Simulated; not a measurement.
# 1T-TiSSe bilayer (AB) in a perpendicular field, part 4 of 4

What dipole does a perpendicular field induce in the 1T-TiSSe bilayer (AB)? A positive field points along +c.

Plane-wave DFT, PBE-D4, built-in PAW (the session's first sound run).

So far, work function, upper face (eV): step 3 (single point, field 0, PBE D4) 5.48; step 13 (PBE spin-orbit, k-mesh 12×12×1, other threshold) 5.51.

## Step 14: With spin-orbit coupling, k-mesh 12×12×1, field 0.2 V/Å

Level of this step: plane-wave DFT, PBE, fully relativistic PAW with spin-orbit coupling.

The same in a field along the normal.

The input, input.yaml:

```yaml
crystal:
  lattice:
    - [3.4382975088, 0.0, 0.0]
    - [-1.7191487544, 2.9776529884, 0.0]
    - [0.0, 0.0, 27.0593710915]
  atoms:
    - { symbol: Se, position: [0.6666666667, 0.3333333333, 0.3326019651] }
    - { symbol: Ti, position: [0.0, 0.0, 0.3928636081] }
    - { symbol: S, position: [0.3333333333, 0.6666666667, 0.4425933158] }
    - { symbol: Se, position: [0.0, 0.0, 0.5574472703] }
    - { symbol: Ti, position: [0.3333333333, 0.6666666667, 0.6175841577] }
    - { symbol: S, position: [0.6666666667, 0.3333333333, 0.6673980349] }
kpoints:
  mp_grid: { grid: [12, 12, 1] }
  band_path: { path: [[0, 0, 0], [0.12, 0, 0]], npoints: 24 }
hamiltonian:
  xc: pbe
  pseudopotentials: { kind: paw_fr }
magnetization:
  noncollinear: true
  spin_orbit: true
scf:
  occupations: { method: fermi_dirac, width: 0.05 }
  convergence: { dr2_threshold: 1.0e-09 }
efield:
  axis: 3
  dipole_correction: true
  ramp_position: 0.97
  ramp_width: 0.06
  amplitude: 0.2
output:
  write_potential: true
  write_density: true
  volumetric_format: npy
```

Run with:

```bash
> dft run input.yaml --threads 4 --pin off --max-ram 6144MiB --backend cpu --events-out ev --progress --plain --runs-dir out
```

Numbers of over 12 decimals in the logs are rounded to 6 here.

The log of the run:

```text
[...]
Crystal: 6 atoms, lattice volume = 277.035 Å³
Basis set: ecut = 420 eV, 5395 PW (Γ)
Bands: 82, of which v1, the nominal top of the filled ones, is band 68 counted from 1 (67 counted from 0)
Symmetry: 6 space group operations + 6 with time reversal
[...]
k-points: 19 of 144 (time reversal used)
[...]
k-point 0: bands = [... 64 lower, 1.3022, 1.3022, 1.3125, 1.3125, 1.3184, 1.3184, 1.3268, 1.3268, ... 10 higher]
  k-point 1: bands = [... 64 lower, 0.7360, 0.7433, 0.7880, 0.7954, 1.4809, 1.4839, 1.5128, 1.5137, ... 10 higher]
  k-point 2: bands = [... 64 lower, 0.2580, 0.2705, 0.3212, 0.3413, 1.3665, 1.3673, 1.4286, 1.4315, ... 10 higher]
  k-point 18: bands = [... 64 lower, -1.5113, -1.4618, -1.3750, -1.3630, 2.0123, 2.0199, 2.0328, 2.0398, ... 10 higher]
[key lines of the parts left out:]
SCF converged after 12 iterations
Magnetization: |M| = 0.0000 μB,  M = (+0.0000, +0.0000, +0.0000) μB
Free energy (F): -17749.385415 eV
Fermi energy:    0.835347 eV
Dipole field:    D = 0.078399 V/Å  (p = 0.120028 e·Å, saw-weighted, corrected)
```

Wall time 45 s (4 threads of Intel Xeon Platinum 8488C (Sapphire Rapids), shared host); peak memory 2.5 GiB; 3 min of CPU time.

Numbers from this step:

* energy at zero smearing: -17749.3794 eV
* dipole along the normal: 0.1200 e·Å

The dipole is 0.120 e·Å.

## Step 15: Spin splitting near the zone centre

This step: plane-wave DFT, PBE, fully relativistic PAW with spin-orbit coupling; spin splitting near the zone centre.

Levels that meet at the zone centre are followed outwards; a split that grows in proportion to k gives the Rashba parameter as ΔE/2k.

Numbers from this step:

| Item | Value |
| --- | --- |
| largest split over 2k that stays linear in k | 0.1911 eV Å |

Groups of levels that meet at the zone centre and whose split, tested at two k, grows in proportion to k or stays under 1 meV; groups that fail this test are left out. Spin splitting, by row:

```
level at the first point (eV from the Fermi level)  states  split at k = 0.032 1/A (eV)  split over 2k (eV Å)
                                             -2.04       2                       0.0121                0.1911
                                            -1.042       2                       0.0054                0.0853
                                            0.2819       2                       0.0053               0.08372
                                            0.3532       2                       0.0025               0.03949
                                            0.4914       2                      2.00e-4                     0
                                            0.5209       2                      3.00e-4                     0
                                            0.5904       2                            0                     0
                                             1.213       2                       0.0064                0.1011
```

## Step 16: A changed input

This step: plane-wave DFT, PBE-D4, built-in PAW.

An input spoilt on purpose, to show how the run answers: it repeats the earlier run at 0.1 V/Å with efield.ramp_width from 0.06 to 0.9, and scf.max_iter set to 80.

input.yaml, the sections that differ from step 14:

```yaml
kpoints:
  mp_grid: { grid: [18, 18, 1] }
  band_path:
    path: [[0, 0, 0], [0.5, 0, 0], [0.33333333, 0.33333333, 0], [0, 0, 0]]
    npoints: 16
hamiltonian:
  xc: pbe
  dispersion: d4
scf:
  occupations: { method: fermi_dirac, width: 0.05 }
  convergence: { dr2_threshold: 1.0e-10 }
  max_iter: 80
efield:
  axis: 3
  dipole_correction: true
  ramp_position: 0.97
  ramp_width: 0.9
  amplitude: 0.1
# crystal, output: as in step 14
# magnetization: removed
```

The log of the run:

```text
Engine: dft, x86_64-unknown-linux-gnu
Pseudopotentials: kind: paw
Pseudopotential: Se, paw, valence charge 16, recommended cutoff 420 eV (normal), Se.paw
Pseudopotential: Ti, paw, valence charge 12, recommended cutoff 420 eV (normal), Ti.paw
Pseudopotential: S, paw, valence charge 6, recommended cutoff 420 eV (normal), S.paw
Functional definition: PBE
  parameter kappa = 0.804
  parameter beta = 0.066725
  exchange = pbe_x(kappa = kappa, mu = beta*pi^2/3)
  correlation = pbe_c(beta = beta)
Crystal: 6 atoms, lattice volume = 277.035 Å³
Basis set: ecut = 420 eV, 5395 PW (Γ)
Bands: 41, of which v1, the nominal top of the filled ones, is band 34 counted from 1 (33 counted from 0)
Symmetry: 6 space group operations
Space group: P3m1 (ITA 156), of the structure as read, at distance tolerance 6.5e-5 Å
k-points: 37 of 324 (time reversal used)
Non-local potential: Se, projectors of the file, l = 0: 2, l = 1: 2, l = 2: 3, l = 3: 1
Non-local potential: Ti, projectors of the file, l = 0: 3, l = 1: 2, l = 2: 3, l = 3: 1
Non-local potential: S, projectors of the file, l = 0: 2, l = 1: 2, l = 2: 2
PAW form: soft (Blöchl's): semilocal exchange-correlation on the pseudo side does not see the compensation charge
PAW one-centre angular grid: Se, 590 points (default); XC on 64 Gauss nodes
PAW one-centre angular grid: Ti, 590 points (default); XC on 64 Gauss nodes
PAW one-centre angular grid: S, 110 points (default); XC on 64 Gauss nodes
Initial density: superposition of atomic densities (neutral atoms: chi_scale 0, normalization atom, screened)
Initial wavefunctions: pseudopotential atomic-orbital guess
Functional: x = pbe(κ = 0.804, μ = 0.219515), c = pbe(β = 0.066725)
Error: efield: ion 0 (Se) at fractional coordinate 0.3326 along the field axis lies inside the sawtooth ramp with 2 of the planes that the density is read on at each end, [0.9596, 0.8804] — the ramp must sit in vacuum (an ion there feels the fictitious reversed slope); set or move the ramp (efield.ramp_position / ramp_width) or move the geometry
```

Elapsed: 0.28 s, on 4 threads; peak memory 0.52 GiB.

The input was rejected at the start.

The program's message: “Error: efield: ion 0 (Se) at fractional coordinate 0.3326 along the field axis lies inside the sawtooth ramp with 2 of the planes that the density is read on at each end, [0.9596, 0.8804] — the ramp m …”

The fault put into the input: a ramp so wide that it reaches the atoms.

## Step 17: Outcome

```yaml
gap_without_field: none
work_function_upper_face: 5.48 eV
step_between_the_vacuum_levels: 0.0850 eV
equivalent_conductor_thickness_atoms_held: 11.0 Å
equivalent_conductor_thickness_atoms_relaxed: 11.1 Å
largest_split_over_2k_that_stays_linear_in_k_at_0p2_v_a: 0.191 eV Å
```

In words: The induced dipole equals that of a perfect conductor 11.04 Å thick, while the outer atoms lie 9.06 Å apart. The two faces differ: the vacuum level above lies 0.08 eV higher than the one below. Letting the atoms follow the field adds 0.05 Å to the equivalent conductor thickness: the ionic part of the response. There is no gap over 0.03 eV, with or without the field. The main runs have no spin polarisation; a magnetic state could lie lower and would change these results. The field series itself is without spin-orbit coupling.

[Logs are printed without paths, hosts, clocks, repeated set-up lines and the standing remarks that a program may print on its own settings, such as how far it seeks lower states.]

[Hosts, paths, dates, database ids (printed as entryN), source tags and the programs' standing remarks are cut or masked in the printed files.]

[Maps of the electrostatic potential energy from the program leave out the sawtooth potential of an applied field or a dipole correction, so their vacuum need not be flat; planar profiles and work functions include it.]
